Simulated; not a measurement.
## SrHfO3 (model cell, started as cubic perovskite with Hf in the octahedra): following an unstable mode

Wanted: the energy along a soft mode of SrHfO3 (model cell, started as cubic perovskite with Hf in the octahedra) and the structure at the end.

Method: DFT PBEsol, scalar-relativistic, plane waves, PAW; PAW set soft_1.

The structure was built from a prototype and need not be the compound's stable phase.

## 1. The starting structure

Symmetry: Pm-3m, No. 221, cubic system. The conventional cell has a = 4.106 Å, b = 4.106 Å, c = 4.106 Å, α = 90.00°, β = 90.00°, γ = 90.00°. Nearest to Sr lie 12 O at 2.90 Å. Nearest to Hf lie 6 O at 2.05 Å. O has 2 Hf at 2.05 Å and 4 Sr at 2.90 Å nearest. Farther neighbours and most contacts between anions are not listed.

## 2. Phonons on a q mesh

The cell comes from relaxations at this level that are not shown. Stability and thermal properties need the whole zone. Linear response on a 4×4×4 q mesh gives force constants as far as a supercell of that size would, and the tensors from the zone-centre run are typed in so that the long-range dipole term is interpolated apart.

Input file input.yaml:

```yaml
crystal:
  lattice:
    - [4.1062838629, 0.0, 0.0]
    - [0.0, 4.1062838629, 0.0]
    - [0.0, 0.0, 4.1062838629]
  atoms:
    - { symbol: Sr, position: [0.0, 0.0, 0.0] }
    - { symbol: Hf, position: [0.5, 0.5, 0.5] }
    - { symbol: O, position: [0.5, 0.5, 0.0] }
    - { symbol: O, position: [0.5, 0.0, 0.5] }
    - { symbol: O, position: [0.0, 0.5, 0.5] }
kpoints:
  mp_grid: { grid: [8, 8, 8] }
hamiltonian:
  xc: pbesol
  pseudopotentials: { kind: paw, paw: { folder: soft_1 }, xc_functional: pbe }
scf:
  occupations: { method: fixed }
output:
  eigenvalues: true
phonons:
  method: dfpt
  qmesh: [4, 4, 4]
  temperatures: { t_max: 1000, t_step: 50 }
  qpath:
    path:
      - [[0.0, 0.0, 0.0], [0.0, 0.5, 0.0], [0.5, 0.5, 0.0], [0.0, 0.0, 0.0], [0.5, 0.5, 0.5], [0.0, 0.5, 0.0]]
      - [[0.5, 0.5, 0.5], [0.5, 0.5, 0.0]]
    npoints: 10
  non_analytic_term:
    high_frequency_dielectric_tensor: [[4.4716, 0.0, 0.0], [0.0, 4.4716, 0.0], [0.0, 0.0, 4.4716]]
    born_effective_charges:
      - { species: Sr, tensor: [[2.5895, 0.0, 0.0], [0.0, 2.5895, 0.0], [0.0, 0.0, 2.5895]] }
      - { species: Hf, tensor: [[5.7673, 0.0, 0.0], [0.0, 5.7673, 0.0], [0.0, 0.0, 5.7673]] }
      - { species: O, tensor: [[-1.8567, 0.0, 0.0], [0.0, -1.8567, 0.0], [0.0, 0.0, -4.6434]] }
      - { species: O, tensor: [[-1.8567, 0.0, 0.0], [0.0, -4.6434, 0.0], [0.0, 0.0, -1.8567]] }
      - { species: O, tensor: [[-4.6434, 0.0, 0.0], [0.0, -1.8567, 0.0], [0.0, 0.0, -1.8567]] }
    source: "zone-centre run at this cell"
```

Launch:

```
dft run input.yaml --threads 8 --pin off --max-ram 16384MiB --backend cpu --events-out ev --progress --plain --runs-dir out
```

Numbers of over 12 decimals in the logs are rounded to 6 here.

The log of the run:

```text
Engine: dft, x86_64-unknown-linux-gnu
Pseudopotentials: kind: paw
Pseudopotential: Sr, paw, valence charge 10, recommended cutoff 420 eV (normal), soft_1/Sr.paw
Pseudopotential: Hf, paw, valence charge 26, recommended cutoff 420 eV (normal), soft_1/Hf.paw
Pseudopotential: O, paw, valence charge 6, recommended cutoff 420 eV (normal), soft_1/O.paw
Functional definition: PBEsol
  exchange = pbesol_x
  correlation = pbesol_c
Crystal: 5 atoms, lattice volume = 69.238 Å³
Basis set: ecut = 420 eV, 1357 PW (Γ), exchange–correlation on 60×60×60 points (8 copies of the dense FFT grid, shifted against one another)
Bands: 33, of which v1, the nominal top of the filled ones, is band 27 counted from 1 (26 counted from 0)
Symmetry: 48 space group operations
k-points: 35 of 512
Non-local potential: Sr, projectors of the file, l = 0: 3, l = 1: 2, l = 2: 2
Non-local potential: Hf, projectors of the file, l = 0: 3, l = 1: 2, l = 2: 2, l = 3: 3
Non-local potential: O, projectors of the file, l = 0: 2, l = 1: 2, l = 2: 1
PAW form: soft (Blöchl's): semilocal exchange-correlation on the pseudo side does not see the compensation charge
PAW frozen core: Sr, regenerated for the run's functional, and the local potential with it (the file was generated under x = pbe(κ = 0.804, μ = 0.219515), c = pbe(β = 0.066725))
PAW frozen core: Hf, regenerated for the run's functional, and the local potential with it (the file was generated under x = pbe(κ = 0.804, μ = 0.219515), c = pbe(β = 0.066725))
PAW frozen core: O, regenerated for the run's functional, and the local potential with it (the file was generated under x = pbe(κ = 0.804, μ = 0.219515), c = pbe(β = 0.066725))
PAW one-centre angular grid: Sr, 110 points (default); XC on 64 Gauss nodes
PAW one-centre angular grid: Hf, 590 points (default); XC on 64 Gauss nodes
PAW one-centre angular grid: O, 110 points (default); XC on 64 Gauss nodes
Initial density: superposition of atomic densities (chi_scale 0.1, normalization cell, long waves kept (reshape's long-wave potential 0.00 eV rms))
Initial wavefunctions: pseudopotential atomic-orbital guess
Functional: x = pbesol(κ = 0.804, μ = 0.123457), c = pbesol(β = 0.046)
SCF iter   1: F=—  HF=-20784.020234 eV  |F-HF|=—  |Δ(HF+E_count)|=         —  Δρ=9.19e-2  dr2=4.77e0  ethr=3.10e-3  ⟨swp⟩=5.1  Hψ=4333  notcnv=0  defer=110
preconditioner: auto → Resta (q_TF=auto, 2.618 Å⁻¹)  ε∞=4.7  [insulator: Δε(μ)=2.194 eV  Ē_g=15.450 eV  n_scr=18 (ndim 8)  ℏωp=29.6 eV  f_vac=0.000  ε∞_Penn≈4.7]
SCF iter   2: F=—  HF=-20782.961018 eV  |F-HF|=—  |Δ(HF+E_count)|=    1.06e0  Δρ=3.39e-2  dr2=6.99e-1  ethr=3.10e-3  ⟨swp⟩=2.8  Hψ=2571  notcnv=0  defer=108
SCF iter   3: F=—  HF=-20782.799198 eV  |F-HF|=—  |Δ(HF+E_count)|=   1.62e-1  Δρ=1.87e-2  dr2=2.09e-1  ethr=1.29e-3  ⟨swp⟩=2.0  Hψ=1750  notcnv=0  defer=119
SCF iter   4: F=—  HF=-20782.772933 eV  |F-HF|=—  |Δ(HF+E_count)|=   2.63e-2  Δρ=6.12e-3  dr2=1.36e-2  ethr=3.88e-4  ⟨swp⟩=3.0  Hψ=2195  notcnv=0  defer=127
SCF iter   5: F=—  HF=-20782.779738 eV  |F-HF|=—  |Δ(HF+E_count)|=   6.81e-3  Δρ=2.40e-3  dr2=3.41e-3  ethr=2.51e-5  ⟨swp⟩=2.0  Hψ=1945  notcnv=0  defer=134
SCF iter   6: F=—  HF=-20782.780306 eV  |F-HF|=—  |Δ(HF+E_count)|=   5.68e-4  Δρ=4.08e-4  dr2=1.17e-4  ethr=6.32e-6  ⟨swp⟩=2.2  Hψ=2124  notcnv=0  defer=134
SCF iter   7: F=—  HF=-20782.780468 eV  |F-HF|=—  |Δ(HF+E_count)|=   1.61e-4  Δρ=1.60e-4  dr2=1.91e-5  ethr=2.16e-7  ⟨swp⟩=2.0  Hψ=2046  notcnv=0  defer=119
SCF iter   8: F=—  HF=-20782.780490 eV  |F-HF|=—  |Δ(HF+E_count)|=   2.28e-5  Δρ=5.23e-5  dr2=2.21e-6  ethr=3.54e-8  ⟨swp⟩=2.0  Hψ=1972  notcnv=0  defer=87
SCF iter   9: F=—  HF=-20782.780491 eV  |F-HF|=—  |Δ(HF+E_count)|=   5.15e-7  Δρ=1.11e-5  dr2=1.12e-7  ethr=4.10e-9  ⟨swp⟩=2.3  Hψ=1942  notcnv=0  defer=73
SCF iter  10: F=—  HF=-20782.780491 eV  |F-HF|=—  |Δ(HF+E_count)|=   3.14e-9  Δρ=1.62e-6  dr2=1.33e-9  ethr=2.07e-10  ⟨swp⟩=2.2  Hψ=1883  notcnv=0  defer=73
SCF iter  11: F=—  HF=-20782.780491 eV  |F-HF|=—  |Δ(HF+E_count)|=  5.86e-10  Δρ=2.51e-7  dr2=3.14e-11  ethr=2.46e-12  ⟨swp⟩=2.2  Hψ=2046  notcnv=0  defer=73
SCF iter  12: F=-20782.780491 eV  HF=-20782.780491 eV  |F-HF|=3.64e-12  |Δ(HF+E_count)|=  3.27e-11  Δρ=9.94e-8  dr2=4.26e-12  ethr=1.00e-12  ⟨swp⟩=15.6  Hψ=7935  notcnv=0
SCF 1 converged in 12 iterations: F = -20782.780491 eV  dr2 = 4.26e-12
  greatest PAW one-centre occupation: 0.999 electrons in one spin orbital (limit 2), on the Hf atom at site 1 (counted from 0), in its partial waves of l = 0
NSCF: frozen V_eff on 35 k-points
NSCF: frozen V_eff on 125 k-points
DFPT response loops at q = (0, 0, 0) (fractional): preconditioner auto → none (the input reference at scf.mixing.eps_inf says where Resta's filter doesn't serve); β = 0.50; Broyden in place of MSR1
NSCF: frozen V_eff on 400 k-points
DFPT response loops at q = (0, 0, 0.25) (fractional): preconditioner auto → Resta (q_TF=auto, 2.618 Å⁻¹)  ε∞=4.0 (no band partly filled); β = 1.00, the filter's whole step (`scf.mixing.beta` (0.50) is not read by the response loops at its default; to damp them type it under 1.00, their step now; it binds the ground state too); Broyden in place of MSR1
NSCF: frozen V_eff on 250 k-points
DFPT response loops at q = (0, 0, -0.5) (fractional): mixed as the last ones told, above
NSCF: frozen V_eff on 640 k-points
DFPT response loops at q = (0, 0.25, 0.25) (fractional): mixed as the last ones told, above
NSCF: frozen V_eff on 400 k-points
DFPT response loops at q = (0, 0.25, -0.5) (fractional): mixed as the last ones told, above
NSCF: frozen V_eff on 250 k-points
DFPT response loops at q = (0, -0.5, -0.5) (fractional): mixed as the last ones told, above
NSCF: frozen V_eff on 1024 k-points
DFPT response loops at q = (0.25, 0.25, 0.25) (fractional): preconditioner auto → none (the input reference at scf.mixing.eps_inf says where Resta's filter doesn't serve); β = 0.50; Broyden in place of MSR1
NSCF: frozen V_eff on 640 k-points
DFPT response loops at q = (0.25, 0.25, -0.5) (fractional): preconditioner auto → Resta (q_TF=auto, 2.618 Å⁻¹)  ε∞=4.0 (no band partly filled); β = 1.00, the filter's whole step (`scf.mixing.beta` (0.50) is not read by the response loops at its default; to damp them type it under 1.00, their step now; it binds the ground state too); Broyden in place of MSR1
NSCF: frozen V_eff on 400 k-points
DFPT response loops at q = (0.25, -0.5, -0.5) (fractional): mixed as the last ones told, above
NSCF: frozen V_eff on 250 k-points
DFPT response loops at q = (-0.5, -0.5, -0.5) (fractional): preconditioner auto → none (the input reference at scf.mixing.eps_inf says where Resta's filter doesn't serve); β = 0.50; Broyden in place of MSR1
SCF converged after 12 iterations
Free energy (F): -20782.780491 eV
Harris-Foulkes:  -20782.780491 eV  (|F-HF|=3.64e-12)
Internal energy: -20782.780491 eV  (E = F + TS)
E sigma→0 (E₀):  -20782.780491 eV
Fermi energy:    10.345011 eV
--- Per-component energies (eV) ---
  E_band       = -152.105945
  E_kinetic    = 1145.111498
  E_local      = -9516.764070  (includes V_loc(G=0)·N_el)
  E_nonlocal   = 464.287195
  E_hartree    = 4341.767244
  E_xc         = -651.961655
  E_vxc        = -684.173440  (∫ρ·V_xc dr)
  E_paw        = -10692.053282  (= ΣΔE_a)
  E_vpaw       = -244.103981  (= ΣTr[D̂ρ^β])
  E_aug_tail   = 0.002306  (compensation charges beyond the density's cutoff)
  E_ewald      = -5874.660994
  E_core_change = 1.491268  (= ΣΔE_core)
  E_smearing   = -0.000000  (= −TS)
  E_closure    = -0.000000  (closes the sum)
  Σ components = -20782.780491   (vs F -20782.780491, Δ=0.00e0)
--- Band table (eV; the first three rows and the last of 35) ---
  k-point 0: bands = [... 23 lower, 9.3642, 10.1688, 10.1688, 10.1688, 14.0688, 14.0688, 14.0688, 14.9098, ... 2 higher]
  k-point 1: bands = [... 23 lower, 9.2507, 9.6536, 10.1140, 10.1140, 14.1370, 14.4582, 14.4582, 15.2569, ... 2 higher]
  k-point 2: bands = [... 23 lower, 8.8338, 9.0007, 10.0326, 10.0326, 14.3197, 15.3858, 15.3858, 15.9445, ... 2 higher]
  k-point 34: bands = [... 23 lower, 6.8128, 10.3450, 10.3450, 10.3450, 16.5496, 16.5496, 16.5496, 18.6046, ... 2 higher]
--- Phonons (Γ-DFPT): 4 representative perturbations + reference (Σ response iterations 12) ---
  ASR residual: 8.196e-5 → 0.000e0 eV/Å²; symmetrization residual: 2.238e-6 eV/Å²
  ASR residual per site (eV/Å²): 4.76e-5 2.72e-5 8.20e-5 8.20e-5 8.20e-5
  Γ frequencies (cm⁻¹): -58.74 -58.74 -58.74 0.00 0.00 0.00 120.15 120.15 120.15 179.47 179.47 179.47 587.68 587.68 587.68
--- Phonons (arbitrary-q DFPT): 10 irreducible q on the 4×4×4 mesh ---
  q = [0.0000, 0.0000, 0.0000] (star 1, of the zone-centre solve; hermiticity 2.46e-7, symmetrization 8.84e-13): -58.74 -58.74 -58.74 -0.00 0.00 0.00 120.15 120.15 120.15 179.47 179.47 179.47 587.68 587.68 587.68
  q = [0.0000, 0.0000, 0.2500] (star 6, 9 solved perturbations in 1560 linear systems a pass and spin channel, the states on 200 of 512 k-point pairs; hermiticity 2.08e-7, symmetrization 4.85e-13): -14.22 -14.22 51.58 51.58 114.11 144.64 149.16 153.07 153.07 201.88 201.88 360.90 583.82 583.82 777.64
  q = [0.0000, 0.0000, -0.5000] (star 3, 9 solved perturbations in 975 linear systems a pass and spin channel, the states on 125 of 512 k-point pairs; hermiticity 1.82e-7, symmetrization 1.22e-12): 46.17 46.17 64.77 64.77 144.50 156.89 156.89 170.93 176.88 240.47 240.47 372.11 579.62 579.62 798.23
  q = [0.0000, 0.2500, 0.2500] (star 12, 9 solved perturbations in 2460 linear systems a pass and spin channel, the states on 320 of 512 k-point pairs; hermiticity 1.10e-7, symmetrization 2.44e-13): -60.95 38.94 39.05 84.85 88.75 130.30 140.60 194.48 205.50 239.97 250.84 370.40 580.02 624.30 798.74
  q = [0.0000, 0.2500, -0.5000] (star 12, 15 solved perturbations on 200 of 512 k-point pairs; hermiticity 9.18e-8, symmetrization 4.68e-14): -85.77 43.05 55.93 61.66 96.89 134.42 171.40 200.84 241.11 259.02 286.45 379.30 575.87 631.05 818.37
  q = [0.0000, -0.5000, -0.5000] (star 3, 9 solved perturbations in 975 linear systems a pass and spin channel, the states on 125 of 512 k-point pairs; hermiticity 1.44e-7, symmetrization 2.59e-13): -163.57 -19.41 -19.41 63.97 104.61 166.96 166.96 241.82 241.82 301.89 301.89 386.78 571.78 649.77 838.42
  q = [0.2500, 0.2500, 0.2500] (star 8, 4 solved perturbations in 1376 linear systems a pass and spin channel, the states on 512 of 512 k-point pairs; hermiticity 4.54e-8, symmetrization 4.36e-13): -70.51 -39.10 -39.10 66.38 66.38 76.74 178.97 192.05 192.05 299.07 299.07 370.84 620.20 620.20 817.39
  q = [0.2500, 0.2500, -0.5000] (star 12, 9 solved perturbations in 2460 linear systems a pass and spin channel, the states on 320 of 512 k-point pairs; hermiticity 1.28e-7, symmetrization 2.84e-12): -108.27 -67.71 -17.48 57.97 59.78 80.58 182.17 186.06 238.74 314.86 327.49 375.25 616.02 632.65 835.18
  q = [0.2500, -0.5000, -0.5000] (star 6, 9 solved perturbations in 1560 linear systems a pass and spin channel, the states on 200 of 512 k-point pairs; hermiticity 1.24e-7, symmetrization 1.11e-13): -169.74 -93.22 -93.22 67.43 67.80 67.80 177.61 236.12 236.12 342.54 342.54 376.40 618.53 645.13 852.00
  q = [-0.5000, -0.5000, -0.5000] (star 1, 4 solved perturbations in 350 linear systems a pass and spin channel, the states on 125 of 512 k-point pairs; hermiticity 1.73e-7, symmetrization 6.30e-12): -175.82 -175.82 -175.82 68.28 68.28 68.28 230.32 230.32 230.32 365.51 365.51 365.51 640.43 640.43 866.04
  sum rule: each row above includes the acoustic sum rule's correction from the zone centre's row sums; it moved no ω² by more than (1.18 cm⁻¹)²
  mesh force constants: q→R imaginary residual 1.28e-18; ASR residual 8.196e-5 → 0.000e0 eV/Å²; symmetrization residual 2.132e-14 eV/Å²
  interpolated dispersion: 63 rows × 15 modes
  density of states and harmonic sums: on the 16×16×16 q-mesh, interpolated from the force constants of a 4×4×4 supercell (with the dipole–dipole term of supplied tensors)
  largest difference from the sums on the solved wave vectors: F 1.00e-1 eV, S 1.35e-4 and C_V 3.45e-5 eV/K
  zero-point energy: 0.239803 eV/cell   skipped modes (ω ≤ 0): 292, of them read as no rigid motion or as one in doubt: 289 (1.660e0 modes/cell left out, lowest -175.82 cm⁻¹)   left out of the sums: 1.11e-1 of the cell's modes: C_V's classical limit lies that fraction below 3 k_B per atom; for a crystal, a wire or a layer, F and S can be off by more, and a phonons.interpolated_qmesh denser along its periods is the remedy for the sampling
```

The job ended after 11 min (8 threads of Intel Xeon at 2.70GHz, shared host; peak memory 2.9 GiB; 68 min of CPU time).

Numbers from this step:

- gap on the k-mesh: 3.724 eV
- volume per atom: 13.85 Å³
- sum-rule residual before enforcement: 8.20e-5 eV/Å²
- lowest frequency on the path: -175.8 cm⁻¹
- point group: m-3m
- highest frequency on the path or at a solved wavevector: 866.0 cm⁻¹
- highest optical mode at the zone centre (no LO-TO term): 587.7 cm⁻¹
- lowest optical zone-centre mode: -58.74 cm⁻¹
- lowest mode on the q mesh (acoustic modes at Γ apart): -175.8 cm⁻¹

Frequencies (cm⁻¹) solved at each irreducible wavevector; negative means imaginary. Frequencies by wavevector, by row:

| q in reciprocal lattice units | star | mode 1 | mode 2 | mode 3 | mode 4 | mode 13 | mode 14 | mode 15 |
| --- | --- | --- | --- | --- | --- | --- | --- | --- |
| 0 0 0 | 1 | -58.7 | -58.7 | -58.7 | 0 | 587.7 | 587.7 | 587.7 |
| 0 0 0.25 | 6 | -14.2 | -14.2 | 51.6 | 51.6 | 583.8 | 583.8 | 777.6 |
| 0 0 -0.5 | 3 | 46.2 | 46.2 | 64.8 | 64.8 | 579.6 | 579.6 | 798.2 |
| 0 0.25 0.25 | 12 | -61 | 38.9 | 39 | 84.8 | 580 | 624.3 | 798.7 |
| 0 0.25 -0.5 | 12 | -85.8 | 43 | 55.9 | 61.7 | 575.9 | 631 | 818.4 |
| 0 -0.5 -0.5 | 3 | -163.6 | -19.4 | -19.4 | 64 | 571.8 | 649.8 | 838.4 |
| 0.25 0.25 0.25 | 8 | -70.5 | -39.1 | -39.1 | 66.4 | 620.2 | 620.2 | 817.4 |
| 0.25 0.25 -0.5 | 12 | -108.3 | -67.7 | -17.5 | 58 | 616 | 632.6 | 835.2 |
| 0.25 -0.5 -0.5 | 6 | -169.7 | -93.2 | -93.2 | 67.4 | 618.5 | 645.1 | 852 |
| -0.5 -0.5 -0.5 | 1 | -175.8 | -175.8 | -175.8 | 68.3 | 640.4 | 640.4 | 866 |

Interpolated from a 4×4×4 q mesh, with the LO-TO term (at Γ the limit along the path; where Γ stands inside the path, tables give the limit on arrival). Phonon branches along the path, in cm⁻¹:

| point | branch 1 | branch 2 | branch 3 | branch 4 | branch 12 | branch 13 | branch 14 | branch 15 |
| --- | --- | --- | --- | --- | --- | --- | --- | --- |
| Γ | -59 | -59 | 0 | 0 | 348 | 588 | 588 | 752 |
| halfway | -14 | -14 | 52 | 52 | 361 | 584 | 584 | 778 |
| X | 46 | 46 | 65 | 65 | 372 | 580 | 580 | 798 |
| halfway | -86 | 43 | 56 | 62 | 379 | 576 | 631 | 818 |
| M | -164 | -19 | -19 | 64 | 387 | 572 | 650 | 838 |
| halfway | -61 | 39 | 39 | 85 | 370 | 580 | 624 | 799 |
| Γ | -59 | -59 | 0 | 0 | 348 | 588 | 588 | 752 |
| halfway | -70 | -39 | -39 | 66 | 371 | 620 | 620 | 817 |
| R | -176 | -176 | -176 | 68 | 366 | 640 | 640 | 866 |
| halfway | -108 | -68 | -18 | 58 | 375 | 616 | 633 | 835 |
| X | 46 | 46 | 65 | 65 | 372 | 580 | 580 | 798 |
| jump to R | -176 | -176 | -176 | 68 | 366 | 640 | 640 | 866 |
| halfway | -170 | -93 | -93 | 67 | 376 | 618 | 645 | 852 |
| M | -164 | -19 | -19 | 64 | 387 | 572 | 650 | 838 |

Symmetry leaves 10 wavevectors to solve. The lowest mode among them, the acoustic zeros apart, lies at q = (-0.5, -0.5, -0.5) and is imaginary, 175.8i cm⁻¹, so the energy falls along it.

## 3. The mode frozen in, largest atomic shift 0 Å

The mode followed lies at q = (-0.5, -0.5, -0.5) with frequency 175.8i cm⁻¹ and is 3-fold degenerate, the softest among the wavevectors solved. At small amplitude the distorted cell has space group no. 140 by a symmetry search on the positions. The undistorted cell that holds it gives the zero of energy on the same k mesh.

System of this step: SrHfO3 (model cell, started as cubic perovskite with Hf in the octahedra). It takes space group Pm-3m (No. 221, cubic). The conventional cell has a = 4.106 Å, b = 4.106 Å, c = 4.106 Å, α = 90.00°, β = 90.00°, γ = 90.00°. Sr has 12 O at 2.90 Å nearest. Nearest to Hf lie 6 O at 2.05 Å. Nearest to O lie 2 Hf at 2.05 Å and 4 Sr at 2.90 Å. Farther neighbours and most contacts between anions are not listed.

Input file input.yaml:

```yaml
crystal:
  lattice:
    - [4.1062838629, 4.1062838629, 0.0]
    - [4.1062838629, 0.0, 4.1062838629]
    - [4.1062838629, 0.0, -4.1062838629]
  atoms:
    - { symbol: Sr, position: [0.0, 0.5, 0.5] }
    - { symbol: Sr, position: [0.0, 0.0, 0.0] }
    - { symbol: Hf, position: [0.5, 0.25, 0.75] }
    - { symbol: Hf, position: [0.5, 0.75, 0.25] }
    - { symbol: O, position: [0.5, 0.5, 0.5] }
    - { symbol: O, position: [0.5, 0.0, 0.0] }
    - { symbol: O, position: [0.0, 0.0, 0.5] }
    - { symbol: O, position: [0.0, 0.5, 0.0] }
    - { symbol: O, position: [0.5, 0.0, 0.5] }
    - { symbol: O, position: [0.5, 0.5, 0.0] }
kpoints:
  mp_grid: { grid: [6, 6, 6] }
hamiltonian:
  xc: pbesol
  pseudopotentials: { kind: paw, paw: { folder: soft_1 }, xc_functional: pbe }
scf:
  occupations: { method: gaussian, width: 0.02 }
output:
  forces: true
  stress: true
  eigenvalues: true
```

The log of the run:

```text
[...]
Crystal: 10 atoms, lattice volume = 138.477 Å³
Basis set: ecut = 420 eV, 2733 PW (Γ), exchange–correlation on 80×80×80 points (8 copies of the dense FFT grid, shifted against one another)
Bands: 65, of which v1, the nominal top of the filled ones, is band 54 counted from 1 (53 counted from 0)
Symmetry: 96 space group operations
[...]
k-points: 16 of 216
[...]
k-point 0: bands = [... 50 lower, 10.1688, 10.3450, 10.3450, 10.3450, 14.0688, 14.0688, 14.0688, 14.9098, ... 5 higher]
  k-point 1: bands = [... 50 lower, 9.9441, 10.1776, 10.1776, 10.2719, 14.4147, 14.4306, 14.4306, 15.3646, ... 5 higher]
  k-point 2: bands = [... 50 lower, 9.5895, 9.8224, 9.8224, 10.0781, 15.1457, 15.1457, 15.3157, 16.2644, ... 5 higher]
  k-point 15: bands = [... 50 lower, 9.4233, 9.5665, 9.7881, 10.0774, 15.2339, 16.3554, 16.7054, 16.8808, ... 5 higher]
[key lines of the parts left out:]
SCF converged after 10 iterations
Free energy (F): -41565.561177 eV
Fermi energy:    12.206928 eV
P = ⅓ Tr σ = -0.0055 GPa (-0.055 kbar)
```

The job ended after 3 s (8 threads; peak memory 0.76 GiB; 16 s of CPU time).

Numbers from this step:

| Quantity | Value |
| --- | --- |
| pressure | -0.005515 GPa |
| energy from the undistorted cell | 0 meV/atom |

At this level the gap is 3.72 eV on the k-mesh of the self-consistent run, which can miss the band edges.

(Continued in part 2 of 3.)

[Logs are printed without paths, hosts, clocks, repeated set-up lines and the standing remarks that a program may print on its own settings, such as how far it seeks lower states.]

[Hosts, paths, dates, database ids (printed as entryN), source tags and the programs' standing remarks are cut or masked in the printed files.]
